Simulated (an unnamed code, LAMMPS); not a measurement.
# Molecular dynamics of glassy 48SiO2-26Al2O3-13ZnO-13CaO (mol %) (150 atoms), part 2 of 2

How do the atoms of glassy 48SiO2-26Al2O3-13ZnO-13CaO (mol %) (150 atoms) move, and what local order do they keep?

unnamed code; Kohn-Sham DFT, PBE, PAW (set soft_2), plane waves.

The cell: 22 Si, 24 Al, 6 Zn, 6 Ca and 92 O. The quench rate of 20 K/ps is many orders above laboratory rates. The network of bonds at the start is that of the classical potential that made the cell. The Brillouin zone is sampled at Γ only, in a cell whose shortest periodic width is 12 Å.

So far, density (g/cm³): step 5 (local order late in the run) 3.00.

## 6. Single point at the last frame

The last frame is solved again with fuller output, to read the electronic structure of a thermally displaced geometry.

Input file input.yaml:

```yaml
crystal:
  lattice:
    - [12.3086, 0.0, 0.0]
    - [0.0, 12.3086, 0.0]
    - [0.0, 0.0, 12.3086]
  atoms:
    - { symbol: Si, position: [0.14789, 0.93184, 0.91592] }
    - { symbol: Si, position: [0.46082, 0.9402, 0.35727] }
    - { symbol: Si, position: [0.70107, 0.29451, 0.43938] }
    - { symbol: Si, position: [0.89057, 0.65084, 0.50783] }
    - { symbol: Si, position: [0.71009, 0.17122, 0.23028] }
    - { symbol: Si, position: [0.75911, 0.45118, 0.9502] }
    - { symbol: Si, position: [0.71719, 0.54434, 0.36519] }
    - { symbol: Si, position: [0.29923, 0.21727, 0.00594] }
    - { symbol: Si, position: [0.13769, 0.92079, 0.46635] }
    - { symbol: Si, position: [0.51201, 0.05648, 0.82707] }
    - { symbol: Si, position: [0.24295, 0.75081, 0.01853] }
    - { symbol: Si, position: [0.61538, 0.95068, 0.54811] }
    - { symbol: Si, position: [0.11412, 0.83517, 0.22757] }
    - { symbol: Si, position: [0.34863, 0.17247, 0.33026] }
    - { symbol: Si, position: [0.19991, 0.41003, 0.09968] }
    - { symbol: Si, position: [0.94886, 0.20094, 0.80947] }
    - { symbol: Si, position: [0.94436, 0.22385, 0.21728] }
    - { symbol: Si, position: [0.07891, 0.37909, 0.53857] }
    - { symbol: Si, position: [0.82065, 0.87516, 0.40193] }
    - { symbol: Si, position: [0.07228, 0.40646, 0.77908] }
    - { symbol: Si, position: [0.65051, 0.87049, 0.92822] }
    - { symbol: Si, position: [0.49896, 0.60503, 0.4522] }
    - { symbol: Al, position: [0.52707, 0.40046, 0.60283] }
    - { symbol: Al, position: [0.58281, 0.94885, 0.16448] }
    - { symbol: Al, position: [0.2873, 0.65361, 0.7622] }
    - { symbol: Al, position: [0.90171, 0.83401, 0.8587] }
    - { symbol: Al, position: [0.97011, 0.98013, 0.64767] }
    - { symbol: Al, position: [0.15064, 0.61641, 0.54523] }
    - { symbol: Al, position: [0.18898, 0.11849, 0.77774] }
    - { symbol: Al, position: [0.1668, 0.09406, 0.16213] }
    - { symbol: Al, position: [0.36095, 0.97702, 0.02314] }
    - { symbol: Al, position: [0.97204, 0.45209, 0.1105] }
    [... 112 atom lines left out ...]
    - { symbol: O, position: [0.85654, 0.76784, 0.4768] }
    - { symbol: O, position: [0.23716, 0.65689, 0.4503] }
    - { symbol: O, position: [0.16864, 0.47225, 0.52874] }
    - { symbol: O, position: [0.37142, 0.71857, 0.07484] }
    - { symbol: O, position: [0.37287, 0.83567, 0.34193] }
    - { symbol: O, position: [0.97974, 0.41819, 0.4557] }
kpoints:
  mp_grid: { grid: [1, 1, 1] }
hamiltonian:
  xc: pbe
scf:
  occupations: { method: fixed }
output:
  forces: true
  stress: true
  populations: true
  dos:
    method: { smearing: { sigma: 0.1 } }
    de: 0.1
    projected: { site_lists: { Al: [Al], Ca: [Ca], O: [O], Si: [Si], Zn: [Zn] } }
  eigenvalues: true
  write_density: true
  write_potential: true
  volumetric_format: npy
```

Launch:

```
dft run input.yaml --threads 4 --pin off --max-ram 8192MiB --backend cpu --events-out ev --progress --plain --runs-dir out
```

The job ended after 47 s (4 threads of Arm Neoverse V2, shared host; peak memory 3 GiB; 3.1 min of CPU time).

Read from the output:

```yaml
free_energy: -110068.3170 eV
free_energy_per_atom: -733.7888 eV/atom
scf_cycles: 10
pressure: 2.987 GPa
r_m_s_force_component: 1.31 eV/Å
longest_force: 5.258 eV/Å
fermi_energy: 5.207 eV
spacing_of_highest_filled_and_lowest_empty_level: 2.353 eV
spilling_of_the_projection: 0.01118
```

Neighbours are counted within 2.23 Å (O-Al), 2.16 Å (O-Si), 2.93 Å (O-Ca), 2.48 Å (O-Zn), the cutoffs taken from the dynamics.

Length of the force by element and coordination:

| element | coordination | atoms | mean length of the force (eV/Å) | spread | least | most |
| --- | --- | --- | --- | --- | --- | --- |
| Al | all | 24 | 1.82 | 0.741 | 0.427 | 3.68 |
| Al | 3 | 1 | 1.82 | 0 | 1.82 | 1.82 |
| Al | 4 | 23 | 1.82 | 0.757 | 0.427 | 3.68 |
| Ca | all | 6 | 1.38 | 0.692 | 0.624 | 2.35 |
| Ca | 5 | 2 | 1.46 | 0.838 | 0.624 | 2.30 |
| Ca | 6 | 3 | 1.38 | 0.689 | 0.831 | 2.35 |
| Ca | 7 | 1 | 1.20 | 0 | 1.20 | 1.20 |
| O | all | 92 | 1.93 | 1.04 | 0.437 | 5.12 |
| O | 2 | 34 | 1.74 | 0.761 | 0.437 | 3.72 |
| O | 3 | 56 | 2.05 | 1.17 | 0.439 | 5.12 |
| O | 4 | 2 | 2.04 | 0.399 | 1.64 | 2.44 |
| Si | all | 22 | 2.83 | 1.34 | 0.277 | 5.26 |
| Zn | all | 6 | 1.03 | 0.315 | 0.720 | 1.56 |
| Zn | 4 | 4 | 0.970 | 0.227 | 0.782 | 1.35 |
| Zn | 5 | 2 | 1.14 | 0.418 | 0.720 | 1.56 |

Löwdin charges by element and coordination (they lack the spilled electrons, 0.063 e an atom on average):

| element | coordination | atoms | mean charge (e) | spread | least | most |
| --- | --- | --- | --- | --- | --- | --- |
| Al | all | 24 | 1.31 | 0.0442 | 1.20 | 1.38 |
| Al | 3 | 1 | 1.31 | 0 | 1.31 | 1.31 |
| Al | 4 | 23 | 1.31 | 0.0452 | 1.20 | 1.38 |
| Ca | all | 6 | 1.80 | 0.0164 | 1.77 | 1.82 |
| Ca | 5 | 2 | 1.81 | 0.0024 | 1.81 | 1.81 |
| Ca | 6 | 3 | 1.80 | 0.0209 | 1.77 | 1.82 |
| Ca | 7 | 1 | 1.81 | 0 | 1.81 | 1.81 |
| O | all | 92 | -0.861 | 0.0699 | -1.02 | -0.717 |
| O | 2 | 34 | -0.818 | 0.0586 | -0.994 | -0.717 |
| O | 3 | 56 | -0.883 | 0.0635 | -1.02 | -0.763 |
| O | 4 | 2 | -0.952 | 0.0061 | -0.958 | -0.946 |
| Si | all | 22 | 1.69 | 0.038 | 1.59 | 1.75 |
| Zn | all | 6 | 1.53 | 0.0177 | 1.51 | 1.55 |
| Zn | 4 | 4 | 1.52 | 0.012 | 1.51 | 1.54 |
| Zn | 5 | 2 | 1.54 | 0.0101 | 1.53 | 1.55 |

States in the cell by windows of 1 eV, zero at the Fermi level; the larger projections on atomic orbitals stand beside the total:

| from (eV) | to (eV) | total | O p | Zn d |
| --- | --- | --- | --- | --- |
| -14 | -11 | 0.0 | 0.0 | 0.0 |
| -11 | -10 | 2.2 | 1.5 | 0.0 |
| -10 | -9 | 11.2 | 7.5 | 0.1 |
| -9 | -8 | 18.4 | 12.5 | 0.4 |
| -8 | -7 | 33.4 | 22.3 | 3.5 |
| -7 | -6 | 61.0 | 37.4 | 12.6 |
| -6 | -5 | 90.4 | 51.9 | 25.5 |
| -5 | -4 | 86.4 | 64.4 | 9.4 |
| -4 | -3 | 97.2 | 84.1 | 3.3 |
| -3 | -2 | 110.3 | 100.8 | 2.2 |
| -2 | -1 | 82.8 | 76.8 | 2.0 |
| -1 | 0 | 18.1 | 16.9 | 0.3 |
| 0 | 1 | 0.5 | 0.5 | 0.0 |
| 1 | 2 | 0.0 | 0.0 | 0.0 |
| 2 | 3 | 3.3 | 0.5 | 0.0 |
| 3 | 4 | 7.0 | 1.3 | 0.0 |
| 4 | 5 | 20.7 | 2.8 | 0.0 |

With fixed occupations the program's Fermi level is the highest filled level; weight inside the gap is the broadening of levels at its edges.

Between -26 and -14 eV lie 220 more states.

The levels nearest the highest filled one (over half full), pooled over k-points and spins:

| level less the highest filled one (eV) | occupation |
| --- | --- |
| -0.657 | 2 |
| -0.587 | 2 |
| -0.445 | 2 |
| -0.195 | 2 |
| -0.179 | 2 |
| 0 | 2 |
| 2.35 | 0 |
| 3.02 | 0 |
| 3.75 | 0 |
| 3.77 | 0 |
| 3.87 | 0 |
| 4.12 | 0 |

Valence density in the ac plane at fractional y = 0.406, with atoms of Si and Al and Zn and Ca and O within 0.2 Å of it. It is the smooth field of the valence electrons, not physical close to the nuclei.

Values in units of 1e0 e/Å³, 13 rows by 16 columns, each cell a mean:
```
0.1 0.2 0.1 0.0 0.1 0.1 0.6 0.9 0.1 0.1 0.6 0.7 0.4 1.4 0.8 0.1
0.2 0.1 0.1 0.1 0.1 0.2 1.9 3.3 0.4 0.1 0.4 0.4 0.2 0.1 0.0 0.1
0.2 0.2 1.4 3.1 0.6 0.1 0.3 0.4 0.2 0.6 0.5 0.1 0.1 0.1 0.0 0.1
0.9 0.4 1.2 2.7 0.5 0.1 0.3 0.2 0.3 3.4 3.5 0.3 1.1 1.3 0.1 0.3
3.8 0.8 0.1 0.1 0.0 0.1 0.2 0.3 0.2 0.6 0.5 0.2 3.1 3.7 0.3 0.9
0.6 0.4 0.5 0.2 0.0 0.0 0.1 0.2 0.1 0.1 0.1 0.0 0.3 0.3 0.1 0.2
1.8 0.3 0.5 0.3 0.0 0.0 0.1 0.2 0.2 0.1 0.1 0.2 0.1 0.0 0.3 2.7
1.4 0.1 0.1 0.1 0.3 0.3 0.0 0.0 0.0 0.1 1.0 4.1 0.8 0.0 0.3 2.4
0.2 0.0 0.1 0.1 0.5 0.3 0.0 0.0 0.0 0.0 0.5 2.1 0.5 0.0 0.1 0.4
0.2 0.1 0.8 1.6 0.3 0.0 0.0 0.0 0.0 0.0 0.1 0.1 0.0 0.0 0.1 0.4
0.3 0.1 0.8 1.6 0.3 0.0 0.1 0.4 0.6 0.5 8.0 1.6 0.1 0.0 0.2 0.9
0.2 0.4 0.4 0.2 0.3 0.2 0.1 1.5 2.8 0.6 4.3 1.0 0.1 0.3 0.3 0.2
0.3 1.2 0.6 0.2 0.4 0.3 0.2 0.3 0.3 0.1 0.1 0.2 0.5 3.8 2.5 0.2
```
Columns run along a (12.3 Å), rows up along c (12.3 Å). Atoms in or near the plane, at fractional coordinates: Si at (0.20, 0.10), Si at (0.07, 0.78), Al at (0.53, 0.60), Al at (0.34, 0.77), Zn at (0.66, 0.15), Ca at (0.81, 0.66), O at (0.71, 0.39), O at (0.62, 0.72), O at (0.86, 0.01), O at (0.20, 0.76), O at (0.98, 0.46).

Electrostatic potential energy in the ac plane at fractional y = 0.406, with atoms of Si and Al and Zn and Ca and O within 0.2 Å of it. With pseudopotentials it is smooth inside the atoms' cores, unlike the true potential.

Values in eV, 13 rows by 16 columns, each cell a mean:
```
 11  11  11  10  10   9   0  -4   8   9   5 -11 -26  -9   4  11
  6   2   8  10   8   4 -11 -24   5   5   7   3  -1   7  10  10
-22 -36 -14 -19  -5  -6  -5   6   4   0   5   9   8   8   9   6
-14 -19  -6 -15  -3  -6  -2   7   6 -24 -22   6 -11 -14   4   6
-30   0   8  11  10   8   8  -1  -6  -6   4   2 -30 -33   0   0
-11 -29  -3  10  11  11   9  -2  -5  -5   7   7   2   1   8   9
-17 -20   0   9   8   8  10   9   7   8   8   7   9  11  11 -14
 -3   9   9   6  -3  -1   7  10  11  10   0 -27   1  11  10 -13
  5  10  11   7  -4  -2   7  10  10  10   5 -11   6   9   7  -1
  8  11   5  -5   8   8   9   9   9   7   4   6   8   9   8   5
  4   9  -1 -15   7  10   9   6   3  -4 -29 -14   6   9   6  -3
 -4   5 -21 -38  -7   9   8  -8 -22  -1 -21  -9   7   8   1 -10
  6  -1  -2 -11   4   8   0  -2   6   9   7   3   1 -26 -15   3
```
Columns run along a (12.3 Å; values clipped at the 3rd and 97th percentile), rows up along c (12.3 Å). Atoms in or near the plane, at fractional coordinates: Si at (0.20, 0.10), Si at (0.07, 0.78), Al at (0.53, 0.60), Al at (0.34, 0.77), Zn at (0.66, 0.15), Ca at (0.81, 0.66), O at (0.71, 0.39), O at (0.62, 0.72), O at (0.86, 0.01), O at (0.20, 0.76), O at (0.98, 0.46).

Mean Löwdin charges: Al +1.31, Ca +1.80, O -0.86, Si +1.69, Zn +1.53 e (they miss 1.1 % of the electrons, so they add up to more than the cell's charge).

A closer look about Al27, which has 3 bonded neighbours where the commonest count for Al is 4: 17 atoms, nearest first, numbered in the order of the input, with positions taken from that point.

| atom | x | y | z | distance (Å) | bonds | Löwdin charge (e) | Fx | Fy | Fz (eV/Å) |
| --- | --- | --- | --- | --- | --- | --- | --- | --- | --- |
| Al27 | 0.00 | 0.00 | 0.00 | 0.00 | 3 | 1.31 | -1.40 | 0.84 | 0.82 |
| O109 | 1.05 | -0.93 | -1.00 | 1.72 | 2 | -0.82 | -0.35 | -0.43 | 0.88 |
| O66 | -0.74 | 1.24 | -1.06 | 1.79 | 3 | -0.95 | 1.02 | -0.17 | 1.06 |
| O59 | -1.12 | -0.81 | 1.16 | 1.80 | 3 | -0.89 | 1.93 | 0.97 | -1.00 |
| O65 | 0.83 | 1.81 | 1.29 | 2.37 | 2 | -0.80 | 2.55 | -2.23 | -1.54 |
| Al34 | 0.08 | 1.38 | -2.60 | 2.95 | 4 | 1.37 | -1.46 | -0.93 | -1.11 |
| Si9 | 2.06 | -0.73 | -2.23 | 3.13 | 4 | 1.75 | -1.32 | -1.63 | -0.17 |
| Zn48 | -2.31 | 2.15 | -0.35 | 3.18 | 4 | 1.52 | -0.44 | -0.25 | -0.79 |
| O141 | 1.88 | 0.91 | -2.47 | 3.23 | 3 | -0.79 | -0.21 | -0.36 | -0.96 |
| O110 | -0.71 | -0.16 | -3.16 | 3.24 | 2 | -0.83 | 0.80 | 0.79 | -0.14 |
| Al26 | -0.84 | -1.80 | 2.60 | 3.27 | 4 | 1.26 | -0.76 | 0.25 | 0.59 |
| Si16 | -0.26 | 2.72 | 1.99 | 3.38 | 4 | 1.68 | -0.84 | 0.99 | 2.27 |
| O142 | 3.23 | 1.48 | -0.08 | 3.56 | 3 | -0.95 | 0.31 | 0.63 | 0.19 |
| Al29 | 2.69 | 1.70 | 1.60 | 3.57 | 4 | 1.33 | -0.34 | 1.61 | -0.66 |
| O89 | -1.60 | 3.01 | 1.15 | 3.60 | 3 | -0.99 | 0.21 | 0.97 | 0.96 |
| O130 | 3.01 | 0.05 | 1.99 | 3.61 | 3 | -0.86 | -1.70 | -2.11 | 1.92 |
| O145 | -1.40 | -2.61 | -2.10 | 3.63 | 3 | -0.82 | -1.34 | 4.94 | 0.07 |

The column of bonds counts only the pairs O-Al within 2.23 Å, O-Si within 2.16 Å, O-Ca within 2.93 Å, O-Zn within 2.48 Å; other neighbours, such as metal atoms beside each other in a compound, aren't counted, and periodic images can show an atom twice.

## 7. Summary of results

```
mean temperature, second half                                : 747.9 K
temperature swing, second half                               : 42.92 K
slope of the conserved energy against time, by least squares : 0.0596 meV/atom/ps
free energy per atom                                         : -733.7888 eV/atom
pressure                                                     : 2.987 GPa
r.m.s. force component                                       : 1.31 eV/Å
gap (highest filled to lowest empty level)             : 2.353 eV
wall time of the 3 DFT runs                                  : 33 min
```

What this shows: Over the second half of 116 fs the temperature averages 748 K with swings of 43 K r.m.s. The conserved energy stays within 0.12 meV/atom, peak to peak. The mean temperature of 748 K lies well off the 900 K of the input: without a thermostat, part of the starting kinetic energy flows into potential energy (about half from a start near a minimum). The count of bonds goes from 243 in the first frame to 244 in the last, by one set of cutoffs: 4 pairs passed out of them and 5 came within. The run spans 0.12 ps, too short for its means to be equilibrium values. With the cutoffs above, 96 % of Al atoms have 4, 50 % of Ca atoms have 6, 61 % of O atoms have 3 and all Si atoms have 4 bonded neighbours. Counting bonds to Si and Al alone, not to Zn, 82 % of the oxygens join two of these atoms and 10 % one; 9 % join three.

Between filled and empty levels lie 2.35 eV (at Γ alone); a semilocal functional tends to put such gaps too low. In a disordered cell it changes from sample to sample, and tail or defect levels can set it.

What to keep in mind: The starting topology of bonds comes from the classical model; in DFT 4 of its 243 bonded pairs passed out of the cutoffs and 5 came within them. The pressure of 3.0 GPa is that of one thermal frame at a volume set beforehand, without the kinetic term.

[Logs are printed without paths, hosts, clocks, repeated set-up lines and the standing remarks that a program may print on its own settings, such as how far it seeks lower states.]

[Hosts, paths, dates, database ids (printed as entryN), source tags and the programs' standing remarks are cut or masked in the printed files.]
